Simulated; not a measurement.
# SiNi, the end x = 0 of the MnP-type NiSi-NiGe line (64 atoms): geometry optimisation

How does SiNi, the end x = 0 of the MnP-type NiSi-NiGe line (64 atoms) relax, and what do bonds and levels look like afterwards?

Calculated with an electronic-structure code; Kohn-Sham DFT, PBE, PAW (set soft_2), plane waves.

## Step 1: The structure

The cell holds 64 atoms: 32 Ni and 32 Si. Its edges and angles: a = 10.380 Å, b = 6.700 Å, c = 11.260 Å, α = 90.0°, β = 90.0°, γ = 90.0°. It derives from SiNi (MnP-type NiSi-NiGe), repeated 2×2×2. MnP-type NiSi-NiGe: 64 atoms, 0 of 32 Si sites given to Ge at random, cell and internal coordinates interpolated linearly between the end members (Vegard's rule); not relaxed, displaced by a Gaussian of 0.02 Å. Lattice constants are starting values near those of PBE.

Before any run, some limits are plain. The host structure and its lattice constant were typed by rule, without a check against the phase diagram. The main run has no spin polarisation, so moments on Ni can't form in it, and no Hubbard term.

## Step 2: Single point at the start

The forces at the start show how far the geometry lies from a minimum of this functional.

input.yaml reads:

```yaml
crystal:
  lattice:
    - [10.38, 0.0, 0.0]
    - [0.0, 6.7, 0.0]
    - [0.0, 0.0, 11.26]
  atoms:
    - { symbol: Ni, position: [0.00703, 0.12317, 0.09281] }
    - { symbol: Ni, position: [0.24403, 0.37758, 0.33966] }
    - { symbol: Ni, position: [0.49946, 0.37273, 0.40682] }
    - { symbol: Ni, position: [0.25342, 0.12936, 0.15259] }
    - { symbol: Si, position: [0.08888, 0.12385, 0.29531] }
    - { symbol: Si, position: [0.15838, 0.37449, 0.04174] }
    - { symbol: Si, position: [0.41058, 0.37674, 0.20475] }
    - { symbol: Si, position: [0.34171, 0.12769, 0.45759] }
    - { symbol: Ni, position: [0.00564, 0.12296, 0.59353] }
    - { symbol: Ni, position: [0.2443, 0.3742, 0.84469] }
    - { symbol: Ni, position: [0.49477, 0.37382, 0.90503] }
    - { symbol: Ni, position: [0.25227, 0.123, 0.65623] }
    - { symbol: Si, position: [0.08735, 0.1257, 0.79625] }
    - { symbol: Si, position: [0.16193, 0.37443, 0.54172] }
    - { symbol: Si, position: [0.40906, 0.38005, 0.70679] }
    - { symbol: Si, position: [0.33827, 0.12557, 0.96043] }
    - { symbol: Ni, position: [0.00413, 0.62684, 0.09428] }
    - { symbol: Ni, position: [0.24542, 0.87159, 0.34313] }
    - { symbol: Ni, position: [0.4957, 0.87675, 0.40774] }
    - { symbol: Ni, position: [0.25569, 0.62585, 0.15782] }
    - { symbol: Si, position: [0.08805, 0.62874, 0.29421] }
    - { symbol: Si, position: [0.15993, 0.87646, 0.04317] }
    - { symbol: Si, position: [0.41268, 0.87954, 0.21058] }
    - { symbol: Si, position: [0.33681, 0.62069, 0.4558] }
    - { symbol: Ni, position: [0.00421, 0.62762, 0.59431] }
    - { symbol: Ni, position: [0.2422, 0.87409, 0.84522] }
    - { symbol: Ni, position: [0.49654, 0.87727, 0.90586] }
    - { symbol: Ni, position: [0.25351, 0.62556, 0.65698] }
    - { symbol: Si, position: [0.08988, 0.62536, 0.79211] }
    - { symbol: Si, position: [0.16123, 0.87536, 0.54531] }
    - { symbol: Si, position: [0.41281, 0.87555, 0.70603] }
    - { symbol: Si, position: [0.33827, 0.62626, 0.95684] }
    - { symbol: Ni, position: [0.50324, 0.12513, 0.09265] }
    - { symbol: Ni, position: [0.74744, 0.37367, 0.34592] }
    - { symbol: Ni, position: [0.99688, 0.37677, 0.40431] }
    - { symbol: Ni, position: [0.75423, 0.12721, 0.15456] }
    - { symbol: Si, position: [0.58899, 0.1251, 0.29086] }
    - { symbol: Si, position: [0.66111, 0.37753, 0.04177] }
    - { symbol: Si, position: [0.91118, 0.37108, 0.20663] }
    - { symbol: Si, position: [0.83639, 0.12835, 0.45743] }
    - { symbol: Ni, position: [0.50385, 0.12269, 0.59601] }
    - { symbol: Ni, position: [0.74989, 0.36945, 0.84595] }
    - { symbol: Ni, position: [0.99924, 0.37601, 0.90412] }
    - { symbol: Ni, position: [0.75556, 0.12446, 0.65518] }
    - { symbol: Si, position: [0.58713, 0.12664, 0.79471] }
    - { symbol: Si, position: [0.6593, 0.37655, 0.54127] }
    - { symbol: Si, position: [0.91205, 0.37514, 0.70637] }
    - { symbol: Si, position: [0.8393, 0.12759, 0.95803] }
    - { symbol: Ni, position: [0.50492, 0.62541, 0.09389] }
    - { symbol: Ni, position: [0.74729, 0.87569, 0.34496] }
    - { symbol: Ni, position: [0.9955, 0.86773, 0.4081] }
    - { symbol: Ni, position: [0.75811, 0.62632, 0.15607] }
    - { symbol: Si, position: [0.58924, 0.62464, 0.29333] }
    - { symbol: Si, position: [0.65834, 0.87346, 0.04153] }
    - { symbol: Si, position: [0.91098, 0.87411, 0.20758] }
    - { symbol: Si, position: [0.83916, 0.62794, 0.45708] }
    - { symbol: Ni, position: [0.50812, 0.61934, 0.5926] }
    - { symbol: Ni, position: [0.74784, 0.88255, 0.84331] }
    - { symbol: Ni, position: [0.99618, 0.87432, 0.90861] }
    - { symbol: Ni, position: [0.75335, 0.62703, 0.65568] }
    - { symbol: Si, position: [0.58705, 0.62594, 0.79419] }
    - { symbol: Si, position: [0.66299, 0.87467, 0.5422] }
    - { symbol: Si, position: [0.91158, 0.87572, 0.7072] }
    - { symbol: Si, position: [0.83936, 0.62846, 0.95736] }
kpoints:
  mp_grid: { grid: [2, 3, 2] }
hamiltonian:
  xc: pbe
scf:
  occupations: { method: fermi_dirac, width: 0.1 }
output:
  forces: true
```

The run is started by

```sh
> dft run input.yaml --threads 11 --pin off --max-ram 102400MiB --backend cuda --events-out ev --progress --plain --runs-dir out
```

Numbers of over 12 decimals in the logs are rounded to 6 here.

Log:

```text
Engine: dft, x86_64-unknown-linux-gnu
Pseudopotentials: kind: paw
Pseudopotential: Ni, paw, valence charge 18, recommended cutoff 420 eV (normal), Ni.paw
Pseudopotential: Si, paw, valence charge 4, recommended cutoff 420 eV (normal), Si.paw
Functional definition: PBE
  parameter kappa = 0.804
  parameter beta = 0.066725
  exchange = pbe_x(kappa = kappa, mu = beta*pi^2/3)
  correlation = pbe_c(beta = beta)
device memory: the entry about to start is reckoned to put 26.2 GiB on a device that reports 78.6 GiB free
GPU FFT provider: cuFFT
GPU libraries: cuBLAS 13.8.2, cuFFT 12.4.0, cuSOLVER 12.3.4
Crystal: 64 atoms, lattice volume = 783.088 Å³
Basis set: ecut = 420 eV, 15273 PW (Γ), exchange–correlation on 144×90×160 points (8 copies of the dense FFT grid, shifted against one another)
Bands: 416, of which v1, the nominal top of the filled ones, is band 352 counted from 1 (351 counted from 0)
Symmetry: 1 space group operations
Space group: P1 (ITA 1), of the structure as read, at distance tolerance 9.2e-5 Å
k-points: 8 of 12 (time reversal used)
Non-local potential: Ni, projectors of the file, l = 0: 3, l = 1: 2, l = 2: 3, l = 3: 1
Non-local potential: Si, projectors of the file, l = 0: 2, l = 1: 2, l = 2: 2
PAW form: soft (Blöchl's): semilocal exchange-correlation on the pseudo side does not see the compensation charge
PAW one-centre angular grid: Ni, 590 points (default); XC on 64 Gauss nodes
PAW one-centre angular grid: Si, 110 points (default); XC on 64 Gauss nodes
Initial density: superposition of atomic densities (neutral atoms: chi_scale 0, normalization atom), corrected by the library's trained network
Initial wavefunctions: pseudopotential atomic-orbital guess
GPU buffer pool allocated for 259200 grid points (all kernels)
GPU transforms: local potential and band sums: pruned to the plane-wave sphere, on 72×45×75
Functional: x = pbe(κ = 0.804, μ = 0.219515), c = pbe(β = 0.066725)
SCF iter   1: F=—  HF=-207249.380017 eV  |F-HF|=—  |Δ(HF+E_count)|=         —  Δρ=4.61e-3  dr2=4.49e-2  ethr=1.77e-3  ⟨swp⟩=5.8  Hψ=12431  notcnv=0  defer=75
preconditioner: auto → Kerker (q_TF=auto, 2.680 Å⁻¹)  [metal: Δε(μ)=0.157 eV  Ē_g=6.640 eV  σ=0.100 eV  W_gap=0.37  n_scr=264 (ndim 8)  ℏωp=28.1 eV  f_vac=0.000  D(μ)=14.68/eV (n_scr^D=74)]
SCF iter   2: F=—  HF=-207249.369240 eV  |F-HF|=—  |Δ(HF+E_count)|=   1.08e-2  Δρ=2.30e-3  dr2=1.69e-2  ethr=6.38e-6  ⟨swp⟩=2.0  Hψ=6629  notcnv=0  defer=89
SCF iter   3: F=—  HF=-207249.372998 eV  |F-HF|=—  |Δ(HF+E_count)|=   3.76e-3  Δρ=7.84e-4  dr2=3.35e-3  ethr=2.39e-6  ⟨swp⟩=2.0  Hψ=4359  notcnv=0  defer=89
SCF iter   4: F=—  HF=-207249.377001 eV  |F-HF|=—  |Δ(HF+E_count)|=   4.00e-3  Δρ=2.13e-4  dr2=5.22e-4  ethr=4.76e-7  ⟨swp⟩=2.0  Hψ=4149  notcnv=0  defer=89
SCF iter   5: F=—  HF=-207249.367928 eV  |F-HF|=—  |Δ(HF+E_count)|=   9.07e-3  Δρ=5.12e-5  dr2=4.94e-5  ethr=7.42e-8  ⟨swp⟩=2.0  Hψ=4762  notcnv=0  defer=89
SCF iter   6: F=—  HF=-207249.373294 eV  |F-HF|=—  |Δ(HF+E_count)|=   5.37e-3  Δρ=2.74e-5  dr2=1.01e-5  ethr=7.02e-9  ⟨swp⟩=2.0  Hψ=4751  notcnv=0  defer=89
SCF iter   7: F=—  HF=-207249.373294 eV  |F-HF|=—  |Δ(HF+E_count)|=   2.15e-7  Δρ=1.62e-5  dr2=2.11e-6  ethr=1.44e-9  ⟨swp⟩=1.0  Hψ=3120  notcnv=0  defer=89
SCF iter   8: F=—  HF=-207249.373294 eV  |F-HF|=—  |Δ(HF+E_count)|=   2.01e-7  Δρ=4.63e-6  dr2=3.57e-7  ethr=2.99e-10  ⟨swp⟩=2.0  Hψ=4345  notcnv=0  defer=89
SCF iter   9: F=-207249.373294 eV  HF=-207249.373294 eV  |F-HF|=7.71e-8  |Δ(HF+E_count)|=   1.97e-8  Δρ=3.37e-6  dr2=8.31e-8  ethr=1.42e-11  ⟨swp⟩=4.0  Hψ=10912  notcnv=0
SCF 1 converged in 9 iterations: F = -207249.373294 eV  dr2 = 8.31e-8
  greatest PAW one-centre occupation: 1.000 electrons in one spin orbital (limit 2), on the Ni atom at site 1 (counted from 0), in its partial waves of l = 1
SCF converged after 9 iterations
Free energy (F): -207249.373294 eV
Harris-Foulkes:  -207249.373294 eV  (|F-HF|=7.71e-8)
Internal energy: -207248.859810 eV  (E = F + TS)
E sigma→0 (E₀):  -207249.116552 eV
Entropy (-TS):   -0.513484 eV (-8.023 meV/atom)
Fermi energy:    14.483350 eV
--- Per-component energies (eV) ---
  E_band       = -10537.983022
  E_kinetic    = 10469.985279
  E_local      = -143246.903794  (includes V_loc(G=0)·N_el)
  E_nonlocal   = 21093.021761
  E_hartree    = 61559.168396
  E_xc         = -4549.124181
  E_vxc        = -5089.925477  (∫ρ·V_xc dr)
  E_paw        = -68549.937671  (= ΣΔE_a)
  E_vpaw       = -16882.408196  (= ΣTr[D̂ρ^β])
  E_aug_tail   = 0.018151  (compensation charges beyond the density's cutoff)
  E_ewald      = -84025.087751
  E_smearing   = -0.513484  (= −TS)
  E_closure    = -0.000000  (closes the sum)
  Σ components = -207249.373294   (vs F -207249.373294, Δ=0.00e0)
--- Forces (eV/Å), atoms counted from 1 ---
  atom   1  Ni    -0.39738587     0.03933467     0.14960483
  atom   2  Ni     0.22105133    -0.24795466     0.33353531
  atom   3  Ni    -0.42501301     0.08540936    -0.27593970
  atom   4  Ni    -0.03201294    -0.21650384     0.57406955
  atom   5  Si     0.14764781    -0.10799788    -0.33934547
  atom   6  Si     0.19945645     0.33782584     0.06469870
  atom   7  Si    -0.01264393    -0.04999573     0.34566376
  atom   8  Si    -0.25400497    -0.10690384     0.00408654
  atom   9  Ni    -0.20797328     0.15642980    -0.03662549
  atom  10  Ni     0.23408940     0.01926908    -0.09323166
  atom  11  Ni     0.03089424     0.17257902     0.22306532
  atom  12  Ni     0.14011685     0.17467910     0.11862030
  atom  13  Si     0.26097869    -0.17269344    -0.52336979
  atom  14  Si    -0.16990383    -0.00241677    -0.13318165
[...]
atom  63  Si    -0.07864692    -0.00604093     0.22749358
  atom  64  Si     0.02289039    -0.11692945     0.01331363
  max |Σ_I F_I| component: 1.92e-5 eV/Å
```

It took 2.8 s on 1 × NVIDIA H100 80GB HBM3 with 11 threads of AMD EPYC 7R13 (Zen 3), shared host; peak memory 1.3 GiB; 8 s of CPU time.

In the SCF lines HF is the Harris–Foulkes energy and dr2 the Hartree energy of the density residual, in eV; the loop may stop once dr2 is under the threshold and the program's other checks hold. Hψ counts applications of the Hamiltonian.

That memory is the host's; the program planned up to 26.2 GiB on the GPU.

Numbers from this run:

```yaml
free_energy: -207249.3733 eV
free_energy_per_atom: -3238.2715 eV/atom
scf_cycles: 9
r_m_s_force_component: 0.2244 eV/Å
longest_force: 0.6676 eV/Å
fermi_energy: 14.48 eV
```

The r.m.s. force component of 0.22 eV/Å sets the starting point.

Length of the force by element:

| element | coordination | atoms | mean length of the force (eV/Å) | spread | least | most |
| --- | --- | --- | --- | --- | --- | --- |
| Ni | all | 32 | 0.355 | 0.146 | 0.148 | 0.668 |
| Si | all | 32 | 0.362 | 0.154 | 0.114 | 0.642 |

## Step 3: Cell and atoms relaxed

The cell is relaxed with the atoms, since the starting lattice needn't suit this functional.

Edit input.yaml of step 2 so:

```diff
@@ -15 +15,5 @@
   forces: true
+relax:
+  f_tol: 0.04
+  max_steps: 150
+  cell: {}
```

Log:

```text
[...]
GPU FFT provider: cuFFT
GPU libraries: cuBLAS 13.8.2, cuFFT 12.4.0, cuSOLVER 12.3.4
Crystal: 64 atoms, lattice volume = 783.088 Å³
Basis set: ecut = 420 eV, 15273 PW (Γ), exchange–correlation on 144×90×160 points (8 copies of the dense FFT grid, shifted against one another)
Bands: 423, of which v1, the nominal top of the filled ones, is band 352 counted from 1 (351 counted from 0)
Symmetry: 1 space group operations
[...]
k-points: 8 of 12 (time reversal used)
[...]
GPU buffer pool allocated for 259200 grid points (all kernels)
[...]
SCF iter   1: F=—  HF=-207249.379211 eV  |F-HF|=—  |Δ(HF+E_count)|=         —  Δρ=4.60e-3  dr2=4.53e-2  ethr=1.77e-3  ⟨swp⟩=5.8  Hψ=12637  notcnv=0  defer=92
[...]
SCF iter   9: F=-207249.373294 eV  HF=-207249.373294 eV  |F-HF|=6.16e-8  |Δ(HF+E_count)|=   1.72e-8  Δρ=2.81e-6  dr2=6.59e-8  ethr=1.42e-11  ⟨swp⟩=3.9  Hψ=10073  notcnv=0
SCF 1 converged in 9 iterations: F = -207249.373294 eV  dr2 = 6.59e-8
[...]
relax step   1: F+E_penalty+E_count = -207249.37329394 eV  Δ(F+E_penalty+E_count) = +0.000e0 eV  max|allowed force component| = 5.741e-1 eV/Å  Δτ_max = 0.0000 Å  P = -0.135 GPa  Ω = 783.088 Å³  (9 SCF iters, dr2 threshold 1.00e-7 eV, accepted)
[...]
relax step   2: F+E_penalty+E_count = -207249.61011273 eV  Δ(F+E_penalty+E_count) = -2.368e-1 eV  max|allowed force component| = 3.880e-1 eV/Å  Δτ_max = 0.0260 Å  P = -0.081 GPa  Ω = 782.635 Å³  energy of the carried Pulay correction = +1.320e-4 eV  (6 SCF iters, dr2 threshold 6.40e-6 eV, accepted)
[...]
relax step   3: F+E_penalty+E_count = -207249.78652258 eV  Δ(F+E_penalty+E_count) = -1.764e-1 eV  max|allowed force component| = 1.028e-2 eV/Å  Δτ_max = 0.0478 Å  P = +0.065 GPa  Ω = 782.154 Å³  energy of the carried Pulay correction = +2.726e-4 eV  (7 SCF iters, dr2 threshold 6.40e-6 eV, accepted)
[...]
relax step   4: F+E_penalty+E_count = -207249.78840508 eV  Δ(F+E_penalty+E_count) = -1.882e-3 eV  max|allowed force component| = 3.757e-3 eV/Å  Δτ_max = 0.0043 Å  P = +0.028 GPa  Ω = 782.254 Å³  energy of the carried Pulay correction = +2.433e-4 eV  (6 SCF iters, dr2 threshold 7.64e-8 eV, accepted)
[...]
relax step   5: F+E_penalty+E_count = -207249.78862893 eV  Δ(F+E_penalty+E_count) = -2.238e-4 eV  max|allowed force component| = 1.600e-3 eV/Å  Δτ_max = 0.0018 Å  P = -0.008 GPa  Ω = 782.445 Å³  energy of the carried Pulay correction = +1.875e-4 eV  (6 SCF iters, dr2 threshold 1.22e-8 eV, accepted)
[...]
relax step   6: F+E_penalty+E_count = -207249.78869741 eV  Δ(F+E_penalty+E_count) = -6.849e-5 eV  max|allowed force component| = 1.622e-3 eV/Å  Δτ_max = 0.0000 Å  P = -0.006 GPa  Ω = 782.445 Å³  stress off target by 1.94e-2 GPa  SCF on the basis re-selected at this cell (its energy is not comparable with the rows above)  (6 SCF iters)
basis re-selected at this cell: Δ(F+E_penalty+E_count) = -6.849e-5 eV, ΔP = +0.002 GPa vs the last step (what re-selecting the basis moved, of the pressure what is left beyond the Pulay correction that the steps carried, after the strain that the cell walked since its last selection, [...]
SCF converged after 6 iterations
Free energy (F): -207249.788697 eV
[...]
Internal energy: -207249.331936 eV  (E = F + TS)
E sigma→0 (E₀):  -207249.560317 eV
Entropy (-TS):   -0.456761 eV (-7.137 meV/atom)
Fermi energy:    14.536073 eV
[...]
--- Forces (eV/Å), atoms counted from 1 ---
  atom   1  Ni     0.00104469    -0.00027745    -0.00029040
  atom   2  Ni    -0.00094817     0.00032815    -0.00124836
  atom   3  Ni    -0.00005251    -0.00046406     0.00010165
  atom   4  Ni     0.00069598     0.00011765    -0.00018743
  atom   5  Si     0.00060615    -0.00063075     0.00061707
  atom   6  Si    -0.00088198    -0.00052653    -0.00072442
  atom   7  Si    -0.00050668    -0.00082556    -0.00007736
  atom   8  Si     0.00091931     0.00053809    -0.00025241
  atom   9  Ni     0.00106349     0.00029218    -0.00078776
  atom  10  Ni    -0.00061740    -0.00004820     0.00022095
  atom  11  Ni    -0.00073913    -0.00034723    -0.00064786
  atom  12  Ni     0.00065009     0.00023270     0.00005490
  atom  13  Si     0.00078353     0.00030887     0.00083492
  atom  14  Si    -0.00071857    -0.00017247     0.00033986
[...]
atom  63  Si    -0.00091235     0.00010844    -0.00033999
  atom  64  Si     0.00112695    -0.00016159    -0.00081124
  max |Σ_I F_I| component: 2.55e-7 eV/Å
--- Stress (GPa, compression-positive) ---
        0.013492       0.000242       0.000782
        0.000242      -0.013178       0.001516
        0.000782       0.001516      -0.018998
  P = ⅓ Tr σ = -0.0062 GPa (-0.062 kbar)
--- Band table (eV; the first three rows and the last of 8) ---
[...]
--- Relaxed structure (5 steps of the walk, 5 accepted, 1 SCFs on fresh bases) ---
  F+E_penalty+E_count = -207249.78869741 eV   max|allowed force component| = 1.622e-3 eV/Å   (the final SCF, on the basis selected at the relaxed cell)
  cell:  # Å, volume = 782.4452 Å³
    - [10.480293, -7.589778654075338e-6, -3.871095672693284e-5]
    - [-4.898990075366547e-6, 6.593093, -3.8590264797330596e-5]
    - [-4.1992810476422324e-5, -6.48546838235735e-5, 11.323777]
  atoms:
    - { symbol: Ni, position: [0.00373502, 0.125409, 0.094162] }
    - { symbol: Ni, position: [0.246576, 0.375391, 0.344174] }
    - { symbol: Ni, position: [0.496565, 0.375410, 0.405989] }
    - { symbol: Ni, position: [0.253740, 0.125395, 0.155990] }
[...]
- { symbol: Si, position: [0.839927, 0.625400, 0.960363] }
```

It took 8.5 s on 1 × NVIDIA H100 80GB HBM3 with 11 threads; peak memory 1.4 GiB.

That memory is the host's; the program planned up to 26.4 GiB on the GPU.

The program notes that the band table was not solved further than the SCF left it.

The steps of the relaxation:

| step | energy less that of the first step (eV) | largest force component (eV/Å) | pressure (GPa) | volume (Å³) |
| --- | --- | --- | --- | --- |
| 1 | 0.0000 | 0.5741 | -0.14 | 783.09 |
| 2 | -0.2368 | 0.3880 | -0.08 | 782.64 |
| 3 | -0.4132 | 0.0103 | 0.06 | 782.15 |
| 4 | -0.4151 | 0.0038 | 0.03 | 782.25 |
| 5 | -0.4153 | 0.0016 | -0.01 | 782.45 |
| 6* | -0.4154 | 0.0016 | -0.01 | 782.45 |

Relaxation steps marked * repeat the geometry before them on a plane-wave basis chosen anew for their cell, so energy and pressure can jump there.

| cell as run | before | after | change |
| --- | --- | --- | --- |
| a (Å) | 10.380 | 10.480 | +1.0 % |
| b (Å) | 6.700 | 6.593 | -1.6 % |
| c (Å) | 11.260 | 11.324 | +0.6 % |
| volume (Å³/atom) | 12.24 | 12.23 | -0.1 % |

The atoms that moved most (Å, as changes of fractional coordinates times the final cell):

| atom | dx | dy | dz | length |
| --- | --- | --- | --- | --- |
| Si13 | 0.027 | -0.002 | -0.073 | 0.078 |
| Si24 | 0.033 | 0.031 | 0.052 | 0.068 |
| Si5 | 0.011 | 0.010 | -0.063 | 0.064 |
| Si7 | -0.002 | -0.009 | 0.063 | 0.064 |
| Ni57 | -0.046 | 0.040 | 0.018 | 0.063 |
| Si45 | 0.029 | -0.008 | -0.055 | 0.063 |
| Si30 | -0.009 | 0.000 | -0.062 | 0.063 |
| Ni2 | 0.027 | -0.014 | 0.051 | 0.059 |

The relaxation changed the energy by -6.49 meV/atom, and atoms moved by 0.041 Å r.m.s., 0.078 Å at most.

## Step 4: Local order after relaxation

Density 5.89 g/cm³, 12.23 Å³ an atom.

g(r), total and by pair (bins of 0.1 Å):

| r (Å) | total | Ni-Ni | Ni-Si | Si-Si |
| --- | --- | --- | --- | --- |
| 2.15 | 0.00 | 0.00 | 0.00 | 0.00 |
| 2.25 | 1.88 | 0.00 | 3.76 | 0.00 |
| 2.35 | 5.32 | 0.00 | 10.60 | 0.00 |
| 2.45 | 3.31 | 0.00 | 6.62 | 0.00 |
| 2.55 | 0.00 | 0.00 | 0.00 | 0.00 |
| 2.65 | 2.72 | 5.44 | 0.00 | 5.44 |
| 2.75 | 1.31 | 5.24 | 0.00 | 0.00 |
| 2.85 | 0.00 | 0.00 | 0.00 | 0.00 |
| 2.95 | 0.00 | 0.00 | 0.00 | 0.00 |
| 3.05 | 0.00 | 0.00 | 0.00 | 0.00 |
| 3.15 | 0.00 | 0.00 | 0.00 | 0.00 |
| 3.25 | 2.72 | 3.63 | 0.00 | 7.26 |
| 3.35 | 1.71 | 0.00 | 0.00 | 6.83 |
| 3.45 | 0.00 | 0.00 | 0.00 | 0.00 |
| 3.55 | 0.76 | 0.00 | 1.52 | 0.00 |
| 3.65 | 0.00 | 0.00 | 0.00 | 0.00 |
| 3.75 | 0.00 | 0.00 | 0.00 | 0.00 |
| 3.85 | 1.98 | 2.59 | 1.33 | 2.66 |
| 3.95 | 0.00 | 0.00 | 0.00 | 0.00 |
| 4.05 | 3.57 | 0.00 | 7.15 | 0.00 |
| 4.15 | 1.14 | 4.57 | 0.00 | 0.00 |
| 4.25 | 2.15 | 8.62 | 0.00 | 0.00 |
| 4.35 | 0.00 | 0.00 | 0.00 | 0.00 |
| 4.45 | 0.49 | 0.00 | 0.97 | 0.00 |
| 4.55 | 0.47 | 0.00 | 0.00 | 1.86 |
| 4.65 | 0.91 | 0.00 | 0.00 | 3.64 |
| 4.75 | 1.71 | 0.00 | 3.42 | 0.00 |
| 4.85 | 1.23 | 0.00 | 2.46 | 0.00 |
| 4.95 | 0.00 | 0.00 | 0.00 | 0.00 |
| 5.05 | 0.76 | 0.00 | 1.51 | 0.00 |
| 5.15 | 0.00 | 0.00 | 0.00 | 0.00 |
| 5.25 | 2.14 | 1.43 | 2.85 | 1.43 |
| 5.35 | 1.01 | 1.35 | 0.00 | 2.69 |
| 5.45 | 0.33 | 0.00 | 0.66 | 0.00 |
| 5.55 | 2.20 | 0.00 | 3.14 | 2.50 |
| 5.65 | 1.53 | 2.44 | 0.00 | 3.67 |
| 5.75 | 0.59 | 0.00 | 0.00 | 2.37 |
| 5.85 | 0.85 | 1.15 | 1.13 | 0.00 |
| 5.95 | 0.27 | 1.09 | 0.00 | 0.00 |
| 6.05 | 0.80 | 1.05 | 0.00 | 2.13 |
| 6.15 | 1.54 | 2.04 | 1.04 | 2.04 |
| 6.25 | 0.50 | 2.01 | 0.00 | 0.00 |
| 6.35 | 1.45 | 1.95 | 1.93 | 0.00 |
| 6.45 | 1.17 | 0.93 | 1.89 | 0.00 |

[end of part 1 of 2]

[Logs are printed without paths, hosts, clocks, repeated set-up lines and the standing remarks that a program may print on its own settings, such as how far it seeks lower states.]

[Hosts, paths, dates, database ids (printed as entryN), source tags and the programs' standing remarks are cut or masked in the printed files.]
